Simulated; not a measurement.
# The puckered GeSe bilayer (AB) between two gates, part 3 of 3

How do the bands of the puckered GeSe bilayer (AB) follow a displacement field between two gates?

Plane-wave DFT, PBE-D3(BJ), built-in PAW.

So far, gap along the path (eV): step 3 (gated layer, displacement field 0, start network) 1.15; step 4 (displacement field 0.905 V/nm) 1.14; step 5 (displacement field 1.81 V/nm) 1.12; step 6 (displacement field 2.71 V/nm) 1.08.

### 7. Gated layer, displacement field 3.62 V/nm

File input.yaml:

```yaml
crystal:
  lattice:
    - [4.3158742093, 0.0, 0.0]
    - [0.0, 3.9295509698, 0.0]
    - [0.0, 0.0, 46.2712786165]
  atoms:
    - { symbol: Ge, position: [0.0459451766, 0.0, 0.4127830605] }
    - { symbol: Se, position: [0.4524343102, 0.5, 0.4131501253] }
    - { symbol: Se, position: [0.9536181727, 0.0, 0.4668939084] }
    - { symbol: Ge, position: [0.5480023405, 0.5, 0.4677515193] }
    - { symbol: Ge, position: [0.0480023405, 0.5, 0.5322484807] }
    - { symbol: Se, position: [0.4536181727, 0.0, 0.5331060916] }
    - { symbol: Se, position: [0.9524343102, 0.5, 0.5868498747] }
    - { symbol: Ge, position: [0.5459451766, 0.0, 0.5872169395] }
  periodic: [true, true, false]
  symmetry: { detect: true }
kpoints:
  mp_grid: { grid: [18, 18, 1] }
  band_path:
    path:
      - [0, 0, 0]
      - [0.5, 0, 0]
      - [0.5, 0.5, 0]
      - [0, 0, 0]
      - [0, 0.5, 0]
      - [0.5, 0.5, 0]
    npoints: 16
hamiltonian:
  xc: pbe
  dispersion: d3bj
scf:
  occupations: { method: fermi_dirac, width: 0.02585 }
  convergence: { dr2_threshold: 1.0e-10 }
output:
  forces: true
  eigenvalues: true
  dos: { projected: true, e_range: [-3, 3], de: 0.01 }
  write_potential: true
  write_density: true
  volumetric_format: npy
  elf: true
external_charges:
  - { charge: 0, barrier: 10, axis: 3, height: 30.671, sigma: 0.25 }
  - { charge: -0.033919, axis: 3, height: 32.171, sigma: 0.5 }
  - { charge: 0, barrier: 10, axis: 3, height: 15.6, sigma: 0.25 }
  - { charge: 0.033919, axis: 3, height: 14.1, sigma: 0.5 }
```

The run is started by

```console
$ dft run input.yaml --threads 4 --pin off --max-ram 8192MiB --backend cpu --events-out ev --progress --plain --runs-dir out
```

Numbers of over 12 decimals in the logs are rounded to 6 here.

Log:

```text
[...]
Crystal: 8 atoms, lattice volume = 784.735 Å³
Basis set: ecut = 420 eV, 15341 PW (Γ), exchange–correlation on 60×54×640 points (8 copies of the dense FFT grid, shifted against one another)
Bands: 72, of which v1, the nominal top of the filled ones, is band 60 counted from 1 (59 counted from 0)
Symmetry: 2 space group operations
k-points: 100 of 324 (time reversal used)
[...]
--- Band table (eV; the first three rows and the last of 100) ---
  k-point 0: bands = [... 56 lower, -6.3086, -6.1777, -5.2316, -5.0363, -3.3372, -2.0053, -1.8275, -1.7577, ... 8 higher]
  k-point 1: bands = [... 56 lower, -6.3136, -6.1210, -5.2274, -5.0367, -3.3359, -1.9364, -1.7823, -1.6662, ... 8 higher]
  k-point 2: bands = [... 56 lower, -6.1927, -6.0154, -5.2257, -5.0492, -3.3295, -1.8800, -1.6297, -1.4709, ... 8 higher]
  k-point 99: bands = [... 56 lower, -6.3719, -6.3673, -6.2065, -6.1898, -1.6621, -1.5449, -1.5238, -1.3150, ... 8 higher]
[key lines of the parts left out:]
SCF converged after 15 iterations
Free energy (F): -39060.208989 eV
Fermi energy:    -4.001720 eV
```

Elapsed: 2.7 min, on 4 threads of Intel Xeon 6975P-C (Granite Rapids), shared host; peak memory 4.7 GiB; 11 min of CPU time.

The gap, the smaller of path and mesh, is 1.045 eV.

### 8. Gated layer, displacement field -1.81 V/nm

input.yaml, as its differences from that of step 7:

```diff
@@ -43,4 +43,4 @@
   - { charge: 0, barrier: 10, axis: 3, height: 30.671, sigma: 0.25 }
-  - { charge: -0.033919, axis: 3, height: 32.171, sigma: 0.5 }
+  - { charge: 0.016959, axis: 3, height: 32.171, sigma: 0.5 }
   - { charge: 0, barrier: 10, axis: 3, height: 15.6, sigma: 0.25 }
-  - { charge: 0.033919, axis: 3, height: 14.1, sigma: 0.5 }
+  - { charge: -0.016959, axis: 3, height: 14.1, sigma: 0.5 }
```

Log:

```text
[...]
Crystal: 8 atoms, lattice volume = 784.735 Å³
Basis set: ecut = 420 eV, 15341 PW (Γ), exchange–correlation on 60×54×640 points (8 copies of the dense FFT grid, shifted against one another)
Bands: 72, of which v1, the nominal top of the filled ones, is band 60 counted from 1 (59 counted from 0)
Symmetry: 2 space group operations
k-points: 100 of 324 (time reversal used)
[...]
--- Band table (eV; the first three rows and the last of 100) ---
  k-point 0: bands = [... 56 lower, -6.3435, -6.1901, -5.1918, -5.0655, -3.3222, -1.9846, -1.8130, -1.7760, ... 8 higher]
  k-point 1: bands = [... 56 lower, -6.3034, -6.1384, -5.1880, -5.0660, -3.3210, -1.9238, -1.7602, -1.6823, ... 8 higher]
  k-point 2: bands = [... 56 lower, -6.1579, -6.0386, -5.1871, -5.0791, -3.3147, -1.8753, -1.6127, -1.4332, ... 8 higher]
  k-point 99: bands = [... 56 lower, -6.3256, -6.3180, -6.2427, -6.2291, -1.6211, -1.5519, -1.4808, -1.3656, ... 8 higher]
[key lines of the parts left out:]
SCF converged after 16 iterations
Free energy (F): -39060.243034 eV
Fermi energy:    -4.000822 eV
```

Run time: 2.8 min. Hardware: 4 threads; peak memory 4.7 GiB; 11 min of CPU time.

The density of states has structure finer than the step of the table below, so its rows give means over 0.2 eV, whole bins alone (the curve runs from -3 to 2.56 eV). Peaks (eV: height): -2.97: 7.68, -2.61: 10.8, -2.52: 9.04, -1.74: 7.66, -1.26: 10.0, 0.83: 7.92, 2.53: 9.45.

Density of states against energy, zero at the Fermi level of the run, which the smearing sets inside the gap; means over each step:

```
energy (eV)  density of states (states/eV a cell)
       -2.8                                  4.82
       -2.6                                  8.52
       -2.4                                  5.86
       -2.2                                  5.52
       -2.0                                  3.93
       -1.8                                  5.14
       -1.6                                  5.83
       -1.4                                  6.20
       -1.2                                  7.03
       -1.0                                  2.75
       -0.8                                  1.15
       -0.6                                 0.354
       -0.4                                     0
       -0.2                                     0
        0.0                                     0
        0.2                                     0
        0.4                                     0
        0.6                                 0.705
        0.8                                  5.37
        1.0                                  4.79
        1.2                                  4.55
        1.4                                  4.47
        1.6                                  4.35
        1.8                                  5.32
        2.0                                  5.91
        2.2                                  6.02
        2.4                                  6.65
```

The gap, the smaller of path and mesh, is 1.118 eV.

### 9. The series together

This step: plane-wave DFT, PBE-D3(BJ), built-in PAW; response to a displacement field between two gates.

The potential behind each gate is read from every run and counted from the uncharged case.

Numbers from this step:

```
electrostatic distance between the gates : 7.960 Å
geometric distance between the gates     : 18.07 Å
```

Electron's potential behind the upper gate less behind the lower, less the value without field. The step of the electron's potential energy between the gates by displacement field D/eps0:

```
displacement field D/eps0 (V/nm)  step of the electron's potential energy between the gates (eV)
                           -1.81                                                           -1.44
                            0.00                                                               0
                            0.90                                                           0.720
                            1.81                                                            1.44
                            2.71                                                            2.16
                            3.62                                                            2.88
```

The smaller of the gaps on the path and on the k-mesh, counted as 0 under 0.03 eV. The gap by displacement field D/eps0:

```
displacement field D/eps0 (V/nm)  gap (eV)
                           -1.81      1.12
                            0.00      1.15
                            0.90      1.14
                            1.81      1.12
                            2.71      1.08
                            3.62      1.05
```

By hand: 3.62 V/nm over the 18.07 Å between the sheets would give 6.54 V in vacuum; the run has 2.88 V, as over 7.96 Å.

### 10. A changed input

This step: plane-wave DFT, PBE-D3(BJ), built-in PAW.

A run with a changed input: it repeats the earlier run at 0.905 V/nm with scf.occupations.method from fermi_dirac to tetrahedron, scf.occupations.width from 0.02585 removed and basis.ecutwfc to 14.7 Ry.

input.yaml, the sections that differ from step 8:

```yaml
scf:
  occupations: { method: tetrahedron }
  convergence: { dr2_threshold: 1.0e-10 }
output:
  forces: true
  eigenvalues: true
  write_potential: true
  write_density: true
  volumetric_format: npy
external_charges:
  - { charge: 0, barrier: 10, axis: 3, height: 30.671, sigma: 0.25 }
  - { charge: -0.00848, axis: 3, height: 32.171, sigma: 0.5 }
  - { charge: 0, barrier: 10, axis: 3, height: 15.6, sigma: 0.25 }
  - { charge: 0.00848, axis: 3, height: 14.1, sigma: 0.5 }
basis:
  ecutwfc: "14.7 Ry"
# crystal, kpoints, hamiltonian: as in step 8
```

Log:

```text
Warning: output.forces, output.stress, relax.cell or npt_langevin: where a Kohn–Sham band that disperses or a degenerate level is filled in part under the method tetrahedron, the forces or the stress that this run publishes need not agree with its energy (scf.occupations.method in the input reference, under Limitations); prefer a smearing scheme for the forces or the stress
Warning: basis.ecutwfc = 200.003689 eV is below the records' recommended 420 eV, and the density's cutoff is lower with it unless basis.ecutrho_ratio is high enough to keep the records' density cutoff: compare with a run at a higher cutoff
[...]
Crystal: 8 atoms, lattice volume = 784.735 Å³
Basis set: ecut = 200.003689 eV, 5023 PW (Γ), exchange–correlation on 40×40×432 points (8 copies of the dense FFT grid, shifted against one another)
Bands: 72, of which v1, the nominal top of the filled ones, is band 60 counted from 1 (59 counted from 0)
Symmetry: 2 space group operations
k-points: 100 of 324 (time reversal used)
[...]
SCF iter  16: F=-39014.113029 eV  HF=-39014.113029 eV  |F-HF|=6.98e-10  |Δ(HF+E_count)|=  3.71e-10  Δρ=1.47e-8  dr2=5.86e-12  ethr=1.00e-12  ⟨swp⟩=8.0  Hψ=38268  notcnv=0
[...]
SCF 1 converged in 16 iterations: F = -39014.113029 eV  dr2 = 5.86e-12
[...]
WARN: The output density's exchange-correlation potential varies sharply where the density is thin. Do not read a vacuum level from v_tot or v_xc, or from such a field of the output density. On a cell that repeats whose density bears no net charge and no dipole along the vacuum's axis use v_es (v_loc + v_h of the components); under efield.dipole_correction with no amplitude use v_es + v_field, which holds any externa [...]
SCF converged after 16 iterations
Stability not checked: this state was not tested for a lower state beside it, because cold or Methfessel-Paxton smearing, or corrected tetrahedra, fill the levels in a way that the test cannot read (fill_not_monotonic; see scf.lower_state_search)
Free energy (F): -39014.113029 eV
[...]
Internal energy: -39014.113029 eV  (E = F + TS)
E sigma→0 (E₀):  -39014.113029 eV
Fermi energy:    -5.046455 eV
[...]
--- Forces (eV/Å), atoms and charges each counted from 1 ---
  atom   1  Ge    -0.16470755     0.00000000     0.15527991
  atom   2  Se     0.14943496     0.00000000     0.03962782
  atom   3  Se     0.18585771     0.00000000    -0.09407757
  atom   4  Ge    -0.16998159     0.00000000    -0.00126262
  atom   5  Ge    -0.17417773     0.00000000     0.03649466
  atom   6  Se     0.17948688     0.00000000     0.06093156
  atom   7  Se     0.15710958     0.00000000    -0.06964613
  atom   8  Ge    -0.16300902     0.00000000    -0.12516597
  external charge   1     0.00000000     0.00000000     0.02087586
  external charge   2     0.00000000     0.00000000    -0.00079672
  external charge   3     0.00000000     0.00000000    -0.02223809
  external charge   4     0.00000000     0.00000000    -0.00002508
  max |Σ_I F_I| component, the external charges' with the atoms': 1.32e-5 eV/Å
--- Band table (eV; the first three rows and the last of 100) ---
  k-point 0: bands = [... 56 lower, -6.7295, -6.5676, -5.5849, -5.4881, -3.7021, -2.3291, -2.1654, -2.0845, ... 8 higher]
  k-point 1: bands = [... 56 lower, -6.6710, -6.5240, -5.5821, -5.4901, -3.7032, -2.2924, -2.1080, -1.9883, ... 8 higher]
  k-point 2: bands = [... 56 lower, -6.5300, -6.4351, -5.5823, -5.5051, -3.6967, -2.2728, -1.9874, -1.7441, ... 8 higher]
  k-point 99: bands = [... 56 lower, -6.6924, -6.6804, -6.6502, -6.6340, -1.9864, -1.9504, -1.8274, -1.7673, ... 8 higher]
```

Run time: 48 s. Hardware: 4 threads; peak memory 1.5 GiB.

```
                                                                                quantity  this run  earlier run  difference
                                                                 gap along the path (eV)     1.210        1.144       0.066
                                                 smallest direct gap along the path (eV)     1.214        1.144       0.070
                                                                  gap on the k-mesh (eV)     1.225        1.155       0.070
potential beyond the upper barrier and gate, less the barrier, from the Fermi level (eV)     5.296        4.362        0.93
```

What moves beyond 0.01 in its unit (for the dipole 0.5 % and 5e-5 e·Å): potential beyond the upper barrier and gate, less the barrier, from the Fermi level (+0.934 eV), gap on the k-mesh (+0.0703 eV), smallest direct gap along the path (+0.0701 eV) and gap along the path (+0.0663 eV).

The change shows in the results, which are not taken further.

### 11. Varying the input

Another changed input: it repeats the earlier run at 0.905 V/nm with kpoints.mp_grid.grid from [18, 18, 1] to [9, 9, 1], scf.mixing.algorithm to msr1, scf.mixing.beta to 0.7, scf.mixing.ndim to 4 and scf.eigensolver.kind to davidson.

input.yaml, as its differences from that of step 10:

```diff
@@ -17,3 +17,3 @@
 kpoints:
-  mp_grid: { grid: [18, 18, 1] }
+  mp_grid: { grid: [9, 9, 1] }
   band_path:
@@ -31,4 +31,6 @@
 scf:
-  occupations: { method: tetrahedron }
+  occupations: { method: fermi_dirac, width: 0.02585 }
   convergence: { dr2_threshold: 1.0e-10 }
+  mixing: { algorithm: msr1, beta: 0.7, ndim: 4 }
+  eigensolver: { kind: davidson }
 output:
@@ -44,3 +46 @@
   - { charge: 0.00848, axis: 3, height: 14.1, sigma: 0.5 }
-basis:
-  ecutwfc: "14.7 Ry"
```

Log:

```text
[...]
Crystal: 8 atoms, lattice volume = 784.735 Å³
Basis set: ecut = 420 eV, 15341 PW (Γ), exchange–correlation on 60×54×640 points (8 copies of the dense FFT grid, shifted against one another)
Bands: 72, of which v1, the nominal top of the filled ones, is band 60 counted from 1 (59 counted from 0)
Symmetry: 2 space group operations
k-points: 25 of 81 (time reversal used)
[...]
SCF iter  17: F=-39060.253161 eV  HF=-39060.253161 eV  |F-HF|=2.26e-10  |Δ(HF+E_count)|=   1.47e-9  Δρ=5.01e-8  dr2=1.40e-11  ethr=1.56e-12 (applied; sched 1.00e-12)  ⟨swp⟩=2.2  Hψ=3307  notcnv=0
[...]
SCF 1 converged in 17 iterations: F = -39060.253161 eV  dr2 = 1.40e-11
[...]
SCF converged after 17 iterations
Free energy (F): -39060.253161 eV
[...]
Internal energy: -39060.253161 eV  (E = F + TS)
E sigma→0 (E₀):  -39060.253161 eV
Fermi energy:    -4.002938 eV
[...]
--- Forces (eV/Å), atoms and charges each counted from 1 ---
  atom   1  Ge    -0.00470382     0.00000000     0.02188191
  atom   2  Se     0.00044968     0.00000000    -0.00826764
  atom   3  Se     0.00746110     0.00000000    -0.01812280
  atom   4  Ge    -0.00252378     0.00000000     0.01776627
  atom   5  Ge    -0.00661141     0.00000000     0.01716846
  atom   6  Se     0.00113964     0.00000000    -0.01450475
  atom   7  Se     0.00818918     0.00000000    -0.02147243
  atom   8  Ge    -0.00340133     0.00000000     0.00699610
  external charge   1     0.00000000     0.00000000     0.01304998
  external charge   2     0.00000000     0.00000000    -0.00038391
  external charge   3     0.00000000     0.00000000    -0.01449455
  external charge   4     0.00000000     0.00000000     0.00038330
  max |Σ_I F_I| component, the external charges' with the atoms': 7.47e-7 eV/Å
--- Band table (eV; the first three rows and the last of 25) ---
  k-point 0: bands = [... 56 lower, -6.3622, -6.1938, -5.1786, -5.0767, -3.3184, -1.9793, -1.8050, -1.7854, ... 8 higher]
  k-point 1: bands = [... 56 lower, -6.1467, -6.0474, -5.1734, -5.0913, -3.3111, -1.8742, -1.6085, -1.4218, ... 8 higher]
  k-point 2: bands = [... 56 lower, -5.8256, -5.7628, -5.2528, -5.2181, -3.2239, -2.5037, -2.2652, -1.7809, ... 8 higher]
  k-point 24: bands = [... 56 lower, -6.5085, -6.2631, -6.1851, -6.1544, -1.8112, -1.4783, -1.3576, -1.3232, ... 8 higher]
```

Wall time 63 s (4 threads); peak memory 3 GiB; 4.1 min of CPU time.

```
                                                                                quantity  this run  earlier run  difference
                                                                 gap along the path (eV)     1.145        1.144      3.2e-4
                                                 smallest direct gap along the path (eV)     1.145        1.144      3.2e-4
                                                                  gap on the k-mesh (eV)     1.268        1.155        0.11
potential beyond the upper barrier and gate, less the barrier, from the Fermi level (eV)     4.363        4.362      7.2e-4
```

What moves beyond 0.01 in its unit (for the dipole 0.5 % and 5e-5 e·Å): gap on the k-mesh (+0.113 eV).

The change shows in the results, which are not taken further.

### 12. Outcome

| Item | Value |
| --- | --- |
| gap with uncharged gates | 1.15 eV |
| electrostatic distance between the gates | 7.96 Å |
| geometric distance between the gates | 18.1 Å |
| gap at 3.62 V/nm | 1.05 eV |

In words: The gap goes from 1.15 to 1.05 eV at 3.6 V/nm. The layers screen the field: the voltage is that of a vacuum gap 10.1 Å narrower than the real distance. The gates are charged sheets behind model barriers, not atoms. Gaps are the smaller of those on the path and on the mesh; band edges between these points would make them smaller still. Spin-orbit coupling is left out.

[Logs are printed without paths, hosts, clocks, repeated set-up lines and the standing remarks that a program may print on its own settings, such as how far it seeks lower states.]

[Hosts, paths, dates, database ids (printed as entryN), source tags and the programs' standing remarks are cut or masked in the printed files.]

[Maps of the electrostatic potential energy from the program leave out the sawtooth potential of an applied field or a dipole correction, so their vacuum need not be flat; planar profiles and work functions include it.]
